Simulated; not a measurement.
# 2H-TiI2 monolayer in a perpendicular field

Aim: how the 2H-TiI2 monolayer screens a field along its normal, and what the field does to its bands. A positive field points along +c.

Program: an electronic-structure code. Level of theory: plane-wave DFT, PBE-D3(BJ), built-in PAW (set soft_1); PAW set soft_1. Results are calculated unless marked as measured.

### 1. The structure

The cell holds 3 atoms: 2 I and 1 Ti. Cell: a = 3.865 Å, b = 3.865 Å, c = 38.598 Å, α = 90.0°, β = 90.0°, γ = 120.0°. Vacuum lies along c.

Coordinates:

```cif
data_structure
_symmetry_space_group_name_H-M 'P 1'
_symmetry_Int_Tables_number 1
_cell_length_a 3.8650
_cell_length_b 3.8650
_cell_length_c 38.5977
_cell_angle_alpha 90.000
_cell_angle_beta 90.000
_cell_angle_gamma 120.000
_cell_volume 499.32
loop_
_atom_site_label
_atom_site_type_symbol
_atom_site_fract_x
_atom_site_fract_y
_atom_site_fract_z
_atom_site_occupancy
I1 I 0.33333 0.66667 0.45080 1
Ti2 Ti 0.00000 0.00000 0.50000 1
I3 I 0.33333 0.66667 0.54920 1
```

### 2. Relaxation

The starting cell is a guess, so the in-plane lattice and the atoms are relaxed first, with the slab cut off from its images along the normal.

Contents of input.yaml:

```yaml
crystal:
  lattice:
    - [3.86496, 0.0, 0.0]
    - [-1.93248, 3.3471535446, 0.0]
    - [0.0, 0.0, 38.5976807319]
  atoms:
    - { symbol: I, position: [0.3333333333, 0.6666666667, 0.4508042885] }
    - { symbol: Ti, position: [0.0, 0.0, 0.5] }
    - { symbol: I, position: [0.3333333333, 0.6666666667, 0.5491957115] }
  periodic: [true, true, false]
kpoints:
  mp_grid: { grid: [12, 12, 1] }
hamiltonian:
  xc: pbe
  dispersion: d3bj
  pseudopotentials: { kind: paw, paw: { folder: soft_1 } }
scf:
  occupations: { method: fermi_dirac, width: 0.05 }
  convergence: { dr2_threshold: 1.0e-09 }
relax:
  f_tol: 0.004
  max_steps: 90
  cell: {}
output:
  write_potential: true
  write_density: true
  volumetric_format: npy
```

Started as:

```bash
dft run input.yaml --threads 2 --pin off --max-ram 3072MiB --backend cpu --events-out ev --progress --plain --runs-dir out
```

Numbers of over 12 decimals in the logs are rounded to 6 here.

Output:

```text
Warning: relax.cell: scf.convergence.dr2_threshold = 1e-9 eV is looser than the 1.57582893919e-10 eV advised for a relaxation that steers and ends on the stress (1e-10 eV for each atom of the cell: 3, times the square of relax.cell.stress_2d_tol = 0.05 N/m over 13.8 Å (the atoms' height at the walk's start and 5 Å past either face), 3.624e-2 GPa, over a crystal's default 0.05). What an SCF threshold leaves in a stress goes as its square root, and in the free energy as the threshold itself, and one threshold admits the most on a small cell: [figures from the program's tests cut] Set scf.convergence.dr2_threshold to 1.57582893919e-10 eV or tighter. [rest of the remark cut]
Engine: dft, aarch64-unknown-linux-gnu
Pseudopotentials: kind: paw
Pseudopotential: I, paw, valence charge 17, recommended cutoff 420 eV (normal), soft_1/I.paw
Pseudopotential: Ti, paw, valence charge 12, recommended cutoff 420 eV (normal), soft_1/Ti.paw
Functional definition: PBE
  parameter kappa = 0.804
  parameter beta = 0.066725
  exchange = pbe_x(kappa = kappa, mu = beta*pi^2/3)
  correlation = pbe_c(beta = beta)
Crystal: 3 atoms, lattice volume = 499.323 Å³
Basis set: ecut = 420 eV, 9825 PW (Γ), exchange–correlation on 54×54×540 points (8 copies of the dense FFT grid, shifted against one another)
Bands: 28, of which v1, the nominal top of the filled ones, is band 23 counted from 1 (22 counted from 0)
Symmetry: 12 space group operations
Space group: P-6m2 (ITA 187), of the structure as read, at distance tolerance 7.9e-5 Å
k-points: 19 of 144 (time reversal used)
Non-local potential: I, projectors of the file, l = 0: 2, l = 1: 2, l = 2: 2, l = 3: 1
Non-local potential: Ti, projectors of the file, l = 0: 3, l = 1: 2, l = 2: 3, l = 3: 1
PAW form: soft (Blöchl's): semilocal exchange-correlation on the pseudo side does not see the compensation charge
PAW one-centre angular grid: I, 590 points (default); XC on 64 Gauss nodes
PAW one-centre angular grid: Ti, 590 points (default); XC on 64 Gauss nodes
Initial density: superposition of atomic densities (neutral atoms: chi_scale 0, normalization atom)
Initial wavefunctions: pseudopotential atomic-orbital guess
Functional: x = pbe(κ = 0.804, μ = 0.219515), c = pbe(β = 0.066725)
SCF iter   1: F=—  HF=-17528.721717 eV  |F-HF|=—  |Δ(HF+E_count)|=         —  Δρ=9.59e-3  dr2=1.90e0  ethr=3.10e-3  ⟨swp⟩=16.3  Hψ=3590  notcnv=0
preconditioner: auto → Resta (q_TF=auto, 1.834 Å⁻¹)  ε∞=2.0  [insulator: Δε(μ)=0.608 eV  Ē_g=6.941 eV  σ=0.050 eV  W_gap=0.99  n_scr=22 (ndim 8)  ℏωp=7.1 eV  f_vac=0.791  D(μ)=0.01/eV (n_scr^D=0)  ε∞_Penn≈2.0  vacuum switching on, ρ_ref=3.5e-3 e/Å³]
SCF iter   2: F=—  HF=-17528.762943 eV  |F-HF|=—  |Δ(HF+E_count)|=   4.12e-2  Δρ=1.42e-2  dr2=2.16e0  ethr=3.10e-3  ⟨swp⟩=5.3  Hψ=1194  notcnv=0
SCF iter   3: F=—  HF=-17528.452638 eV  |F-HF|=—  |Δ(HF+E_count)|=   3.10e-1  Δρ=3.83e-3  dr2=4.68e-2  ethr=3.10e-3  ⟨swp⟩=4.0  Hψ=1057  notcnv=0
SCF iter   4: F=—  HF=-17528.448246 eV  |F-HF|=—  |Δ(HF+E_count)|=   4.39e-3  Δρ=1.31e-3  dr2=4.27e-3  ethr=1.02e-4  ⟨swp⟩=3.4  Hψ=1121  notcnv=0
SCF iter   5: F=—  HF=-17528.449022 eV  |F-HF|=—  |Δ(HF+E_count)|=   7.76e-4  Δρ=2.52e-4  dr2=2.14e-4  ethr=9.28e-6  ⟨swp⟩=3.2  Hψ=1069  notcnv=0
SCF iter   6: F=—  HF=-17528.449095 eV  |F-HF|=—  |Δ(HF+E_count)|=   7.28e-5  Δρ=1.09e-4  dr2=9.25e-5  ethr=4.66e-7  ⟨swp⟩=3.8  Hψ=1160  notcnv=0
SCF iter   7: F=—  HF=-17528.449075 eV  |F-HF|=—  |Δ(HF+E_count)|=   1.98e-5  Δρ=2.12e-5  dr2=3.04e-6  ethr=2.01e-7  ⟨swp⟩=2.6  Hψ=747  notcnv=0
SCF iter   8: F=—  HF=-17528.449093 eV  |F-HF|=—  |Δ(HF+E_count)|=   1.74e-5  Δρ=5.58e-6  dr2=1.67e-7  ethr=6.62e-9  ⟨swp⟩=3.2  Hψ=969  notcnv=0
SCF iter   9: F=—  HF=-17528.449093 eV  |F-HF|=—  |Δ(HF+E_count)|=   2.07e-8  Δρ=1.06e-6  dr2=6.26e-9  ethr=3.64e-10  ⟨swp⟩=3.8  Hψ=1218  notcnv=0
SCF iter  10: F=-17528.449093 eV  HF=-17528.449093 eV  |F-HF|=2.33e-10  |Δ(HF+E_count)|=   6.17e-9  Δρ=3.95e-7  dr2=5.94e-10  ethr=2.17e-12  ⟨swp⟩=12.6  Hψ=3967  notcnv=0
SCF 1 converged in 10 iterations: F = -17528.449093 eV  dr2 = 5.94e-10
  greatest PAW one-centre occupation: 0.999 electrons in one spin orbital (limit 2), on the I atom at site 2 (counted from 0), in its partial waves of l = 2
relax step   1: F+E_penalty+E_count = -17528.44909280 eV  Δ(F+E_penalty+E_count) = +0.000e0 eV  max|allowed force component| = 8.570e-1 eV/Å  Δτ_max = 0.0000 Å  P = -3.636 N/m  Ω = 499.323 Å³  fix = [c, alpha, beta]  reactions: c -0.000 N/m  (10 SCF iters, accepted)
Crystal: 3 atoms, lattice volume = 483.996 Å³
Basis set: ecut = 420 eV, 9477 PW (Γ), exchange–correlation on 54×54×540 points (8 copies of the dense FFT grid, shifted against one another)
Initial density: handed on by an earlier stage of this run
Initial wavefunctions: those handed on with the density
iter 1 solved again at ethr=1.16e-3 eV; its pass at ethr=3.10e-3 eV (dr2=5.33e-1 eV) is discarded
SCF iter   1: F=—  HF=-17528.636508 eV  |F-HF|=—  |Δ(HF+E_count)|=         —  Δρ=6.75e-3  dr2=5.39e-1  ethr=1.16e-3  ⟨swp⟩=2.0  Hψ=4258  notcnv=0
preconditioner: auto → Resta (q_TF=auto, 1.843 Å⁻¹)  ε∞=1.9  [insulator: Δε(μ)=0.501 eV  Ē_g=7.537 eV  σ=0.050 eV  W_gap=0.99  n_scr=22 (ndim 8)  ℏωp=7.2 eV  f_vac=0.804  D(μ)=0.01/eV (n_scr^D=0)  ε∞_Penn≈1.9  vacuum switching on, ρ_ref=4.1e-3 e/Å³]
SCF iter   2: F=—  HF=-17528.686771 eV  |F-HF|=—  |Δ(HF+E_count)|=   5.03e-2  Δρ=8.72e-3  dr2=7.79e-1  ethr=1.16e-3  ⟨swp⟩=4.8  Hψ=1167  notcnv=0
SCF iter   3: F=—  HF=-17528.567513 eV  |F-HF|=—  |Δ(HF+E_count)|=   1.19e-1  Δρ=2.30e-3  dr2=2.99e-2  ethr=1.16e-3  ⟨swp⟩=3.9  Hψ=1005  notcnv=0
SCF iter   4: F=—  HF=-17528.563714 eV  |F-HF|=—  |Δ(HF+E_count)|=   3.80e-3  Δρ=8.89e-4  dr2=1.01e-2  ethr=6.50e-5  ⟨swp⟩=3.3  Hψ=1222  notcnv=0
SCF iter   5: F=—  HF=-17528.562493 eV  |F-HF|=—  |Δ(HF+E_count)|=   1.22e-3  Δρ=3.29e-4  dr2=1.16e-3  ethr=2.20e-5  ⟨swp⟩=2.3  Hψ=660  notcnv=0
SCF iter   6: F=—  HF=-17528.562336 eV  |F-HF|=—  |Δ(HF+E_count)|=   1.57e-4  Δρ=3.76e-5  dr2=1.62e-5  ethr=2.52e-6  ⟨swp⟩=2.8  Hψ=765  notcnv=0
SCF iter   7: F=—  HF=-17528.562331 eV  |F-HF|=—  |Δ(HF+E_count)|=   4.97e-6  Δρ=1.07e-5  dr2=5.62e-7  ethr=3.51e-8  ⟨swp⟩=4.0  Hψ=1280  notcnv=0
SCF iter   8: F=—  HF=-17528.562347 eV  |F-HF|=—  |Δ(HF+E_count)|=   1.60e-5  Δρ=8.24e-6  dr2=7.13e-7  ethr=1.22e-9  ⟨swp⟩=3.2  Hψ=970  notcnv=0
SCF iter   9: F=—  HF=-17528.562347 eV  |F-HF|=—  |Δ(HF+E_count)|=   8.45e-8  Δρ=1.10e-6  dr2=1.06e-8  ethr=1.22e-9  ⟨swp⟩=2.4  Hψ=625  notcnv=0
[...]
SCF iter   2: F=—  HF=-17528.667354 eV  |F-HF|=—  |Δ(HF+E_count)|=   1.46e-3  Δρ=2.49e-3  dr2=5.86e-2  ethr=8.50e-5  ⟨swp⟩=3.8  Hψ=1012  notcnv=0
SCF iter   3: F=—  HF=-17528.659814 eV  |F-HF|=—  |Δ(HF+E_count)|=   7.54e-3  Δρ=9.18e-4  dr2=3.82e-3  ethr=8.50e-5  ⟨swp⟩=3.7  Hψ=1058  notcnv=0
SCF iter   4: F=—  HF=-17528.659491 eV  |F-HF|=—  |Δ(HF+E_count)|=   3.24e-4  Δρ=2.64e-4  dr2=1.94e-4  ethr=8.31e-6  ⟨swp⟩=2.9  Hψ=735  notcnv=0
SCF iter   5: F=—  HF=-17528.659505 eV  |F-HF|=—  |Δ(HF+E_count)|=   1.47e-5  Δρ=5.72e-5  dr2=1.05e-5  ethr=4.21e-7  ⟨swp⟩=3.1  Hψ=904  notcnv=0
SCF iter   6: F=—  HF=-17528.659510 eV  |F-HF|=—  |Δ(HF+E_count)|=   4.69e-6  Δρ=1.53e-5  dr2=1.13e-6  ethr=2.28e-8  ⟨swp⟩=3.7  Hψ=1088  notcnv=0
SCF iter   7: F=—  HF=-17528.659524 eV  |F-HF|=—  |Δ(HF+E_count)|=   1.36e-5  Δρ=2.47e-6  dr2=1.71e-8  ethr=2.46e-9  ⟨swp⟩=3.5  Hψ=1032  notcnv=0
SCF iter   8: F=—  HF=-17528.659524 eV  |F-HF|=—  |Δ(HF+E_count)|=   2.51e-8  Δρ=6.19e-7  dr2=1.21e-9  ethr=3.71e-11  ⟨swp⟩=3.7  Hψ=1035  notcnv=0
SCF iter   9: F=-17528.659524 eV  HF=-17528.659524 eV  |F-HF|=1.31e-10  |Δ(HF+E_count)|=   3.84e-9  Δρ=1.15e-7  dr2=5.25e-11  ethr=2.17e-12  ⟨swp⟩=12.0  Hψ=3766  notcnv=0
SCF 3 converged in 9 iterations: F = -17528.659524 eV  dr2 = 5.25e-11
relax step   3: F+E_penalty+E_count = -17528.65952355 eV  Δ(F+E_penalty+E_count) = -9.718e-2 eV  max|allowed force component| = 7.378e-2 eV/Å  Δτ_max = 0.1046 Å  P = -0.933 N/m  Ω = 468.480 Å³  energy of the carried Pulay correction = +6.203e-4 eV  fix = [c, alpha, beta]  reactions: c -0.000 N/m  (9 SCF iters, accepted)
[...]
relax step   4: F+E_penalty+E_count = -17528.66750835 eV  Δ(F+E_penalty+E_count) = -7.985e-3 eV  max|allowed force component| = 1.697e-2 eV/Å  Δτ_max = 0.0023 Å  P = -0.089 N/m  Ω = 458.951 Å³  energy of the carried Pulay correction = +8.201e-4 eV  fix = [c, alpha, beta]  reactions: c -0.000 N/m  (9 SCF iters, accepted)
[...]
relax step   5: F+E_penalty+E_count = -17528.66760367 eV  Δ(F+E_penalty+E_count) = -9.532e-5 eV  max|allowed force component| = 1.135e-3 eV/Å  Δτ_max = 0.0010 Å  P = +0.004 N/m  Ω = 458.105 Å³  energy of the carried Pulay correction = +8.380e-4 eV  fix = [c, alpha, beta]  reactions: c +0.000 N/m  (7 SCF iters, accepted)
Basis set: ecut = 420 eV, 9009 PW (Γ), exchange–correlation on 50×50×540 points (8 copies of the dense FFT grid, shifted against one another)
Initial wavefunctions: pseudopotential atomic-orbital guess (no wavefunctions were taken with the density)
iter 1 solved again at ethr=9.09e-7 eV; its pass at ethr=3.10e-3 eV (dr2=4.18e-4 eV) is discarded
SCF iter   1: F=—  HF=-17528.666485 eV  |F-HF|=—  |Δ(HF+E_count)|=         —  Δρ=3.56e-5  dr2=1.10e-6  ethr=9.09e-7  ⟨swp⟩=6.7  Hψ=5898  notcnv=0
eigensolver tolerance schedule: the retry pair's looser diagonalisation over-reported the residual by 379.58 of it (diagonalisation noise at 0.13 of the residual, at the tolerance the schedule requests for it); recorded, not acted on — ethr = c·dr2/N_el stays at c = 1.0e-1
preconditioner: auto → Resta (q_TF=auto, 1.860 Å⁻¹)  ε∞=1.9  [insulator: Δε(μ)=0.674 eV  Ē_g=7.727 eV  σ=0.050 eV  W_gap=1.00  n_scr=22 (ndim 8)  ℏωp=7.4 eV  f_vac=0.797  D(μ)=0.00/eV (n_scr^D=0)  ε∞_Penn≈1.9  vacuum switching on, ρ_ref=4.3e-3 e/Å³]
SCF iter   2: F=—  HF=-17528.666510 eV  |F-HF|=—  |Δ(HF+E_count)|=   2.41e-5  Δρ=1.80e-5  dr2=3.83e-7  ethr=2.39e-9  ⟨swp⟩=4.3  Hψ=1333  notcnv=0
SCF iter   3: F=—  HF=-17528.666511 eV  |F-HF|=—  |Δ(HF+E_count)|=   1.03e-6  Δρ=1.13e-5  dr2=1.00e-6  ethr=8.33e-10  ⟨swp⟩=3.8  Hψ=1100  notcnv=0
SCF iter   4: F=—  HF=-17528.666510 eV  |F-HF|=—  |Δ(HF+E_count)|=   1.23e-7  Δρ=4.06e-6  dr2=1.28e-7  ethr=8.33e-10  ⟨swp⟩=2.7  Hψ=893  notcnv=0
SCF iter   5: F=—  HF=-17528.666511 eV  |F-HF|=—  |Δ(HF+E_count)|=   2.84e-9  Δρ=1.06e-6  dr2=2.34e-9  ethr=2.77e-10  ⟨swp⟩=2.9  Hψ=697  notcnv=0
SCF iter   6: F=-17528.666511 eV  HF=-17528.666511 eV  |F-HF|=2.00e-10  |Δ(HF+E_count)|=   1.78e-9  Δρ=2.29e-7  dr2=2.66e-10  ethr=2.17e-12  ⟨swp⟩=17.9  Hψ=4702  notcnv=0
SCF 6 converged in 6 iterations: F = -17528.666511 eV  dr2 = 2.66e-10
relax step   6: F+E_penalty+E_count = -17528.66651050 eV  Δ(F+E_penalty+E_count) = +1.093e-3 eV  max|allowed force component| = 6.271e-4 eV/Å  Δτ_max = 0.0000 Å  P = +0.009 N/m  Ω = 458.105 Å³  fix = [c, alpha, beta]  reactions: c +0.000 N/m  stress off target by 8.60e-3 N/m on what of the cell is left free  SCF on the basis re-selected at this cell (its energy is not comparable with the rows above)  (6 SCF iters)
basis re-selected at this cell: Δ(F+E_penalty+E_count) = +1.093e-3 eV, ΔP = +0.005 N/m vs the last step (what re-selecting the basis moved, of the pressure what is left beyond the Pulay correction that the steps carried, after the strain that the cell walked since its last selection, with what the two solves' SCF thresholds leave and, on support functions, any second-order correction that the steps lacked; it is no measure of the basis error at this ecutwfc). The dense FFT grid was sized anew with the basis: this SCF ran on 25×25×270 points, the steps before it on 27×27×270, so part of this shift can come from that change (see relax.cell in the input reference). [rest of the remark cut]
SCF converged after 6 iterations
Free energy (F): -17528.666511 eV
Harris-Foulkes:  -17528.666511 eV  (|F-HF|=2.00e-10)
Internal energy: -17528.666415 eV  (E = F + TS)
E sigma→0 (E₀):  -17528.666463 eV
Entropy (-TS):   -0.000095 eV (-0.032 meV/atom)
Fermi energy:    -3.319742 eV
--- Per-component energies (eV) ---
  E_band       = -1519.781364
  E_kinetic    = 600.659248
  E_local      = -130114.927268  (includes V_loc(G=0)·N_el)
  E_nonlocal   = 292.952190
  E_hartree    = 64450.138740
  E_xc         = -332.505556
  E_vxc        = -368.386376  (∫ρ·V_xc dr)
  E_paw        = -10609.679964  (= ΣΔE_a)
  E_vpaw       = -830.353522  (= ΣTr[D̂ρ^β])
  E_aug_tail   = -0.005023  (compensation charges beyond the density's cutoff)
  E_ewald      = 58185.682963
  E_disp       = -0.981744  (pairwise vdW)
  E_smearing   = -0.000095  (= −TS)
  E_closure    = -0.000000  (closes the sum)
  Σ components = -17528.666511   (vs F -17528.666511, Δ=0.00e0)
--- Forces (eV/Å), atoms counted from 1 ---
  atom   1  I     -0.00000000    -0.00000000     0.00062714
  atom   2  Ti     0.00000000     0.00000000     0.00000000
  atom   3  I      0.00000000    -0.00000000    -0.00062714
  max |Σ_I F_I| component: 1.16e-16 eV/Å
--- 2D stress c σ (N/m, compression-positive) ---
        0.008603      -0.000000       0.000000
        0.000000       0.008603       0.000000
        0.000000       0.000000       0.000000
  P = ½ c Tr σ = 0.0086 N/m
--- Band table (eV; the first three rows and the last of 19) ---
  k-point 0: bands = [... 19 lower, -6.2219, -5.7185, -5.7185, -3.9173, -2.5951, -2.5951, -2.5243, -2.5243, ... 1 higher]
  k-point 1: bands = [... 19 lower, -6.2414, -6.0282, -5.8426, -3.9208, -2.6592, -2.6555, -2.5661, -2.5020, ... 1 higher]
  k-point 2: bands = [... 19 lower, -6.7556, -6.3015, -6.1411, -3.9897, -2.8234, -2.6620, -2.6401, -2.2941, ... 1 higher]
  k-point 18: bands = [... 19 lower, -8.4954, -8.4373, -6.8670, -3.6086, -2.8506, -2.4175, -2.0869, -1.5663, ... 1 higher]
  the weakly bound empty levels are not read free of the cell's end (no_gap_told)
--- Relaxed structure (5 steps of the walk, 5 accepted, 1 SCFs on fresh bases) ---
  F+E_penalty+E_count = -17528.66651050 eV   max|allowed force component| = 6.271e-4 eV/Å   (the final SCF, on the basis selected at the relaxed cell)
  cell:  # Å, volume = 458.1051 Å³
    - [3.702002, 0, 0.0]
    - [-1.851001, 3.206028, 0.0]
    - [0.0, 0.0, 38.5976807319]
  atoms:
    - { symbol: I, position: [0.333333, 0.666667, 0.453121] }
    - { symbol: Ti, position: [0, -2.878355989888597e-17, 0.5] }
    - { symbol: I, position: [0.333333, 0.666667, 0.546879] }
```

Wall time 80 s (2 threads of Arm Neoverse V1, shared host); peak memory 0.72 GiB.

The steps of the relaxation:

| step | energy less that of the first step (eV) | largest force component (eV/Å) | volume (Å³) |
| --- | --- | --- | --- |
| 1 | 0.0000 | 0.8570 | 499.32 |
| 2 | -0.1133 | 0.7915 | 484.00 |
| 3 | -0.2104 | 0.0738 | 468.48 |
| 4 | -0.2184 | 0.0170 | 458.95 |
| 5 | -0.2185 | 0.0011 | 458.11 |
| 6* | -0.2174 | 0.0006 | 458.11 |

Relaxation steps marked * repeat the geometry before them on a plane-wave basis chosen anew for their cell, so energy and pressure can jump there.

Forces are held to the 12 operations that the run works with; a distortion that breaks them can't arise in this run.

```csv
cell as run,before,after,change
a (Å),3.865,3.702,-4.2 %
b (Å),3.865,3.702,-4.2 %
```

The atoms that moved most (Å, along periodic axes as changes of fractional coordinates times the final cell, across vacuum about the mean position):

```csv
atom,dx,dy,dz,length
I3,0.000,0.000,-0.089,0.089
I1,0.000,0.000,0.089,0.089
```

Final coordinates:

```cif
data_structure
_symmetry_space_group_name_H-M 'P 1'
_symmetry_Int_Tables_number 1
_cell_length_a 3.7020
_cell_length_b 3.7020
_cell_length_c 38.5977
_cell_angle_alpha 90.000
_cell_angle_beta 90.000
_cell_angle_gamma 120.000
_cell_volume 458.11
loop_
_atom_site_label
_atom_site_type_symbol
_atom_site_fract_x
_atom_site_fract_y
_atom_site_fract_z
_atom_site_occupancy
I1 I 0.33333 0.66667 0.45312 1
Ti2 Ti 0.00000 0.00000 0.50000 1
I3 I 0.33333 0.66667 0.54688 1
```

The lattice constant a goes from 3.865 to 3.702 Å.

(Continued in part 2 of 2.)

[Logs are printed without paths, hosts, clocks, repeated set-up lines and the standing remarks that a program may print on its own settings, such as how far it seeks lower states.]

[Hosts, paths, dates, database ids (printed as entryN), source tags and the programs' standing remarks are cut or masked in the printed files.]

[Maps of the electrostatic potential energy from the program leave out the sawtooth potential of an applied field or a dipole correction, so their vacuum need not be flat; planar profiles and work functions include it.]
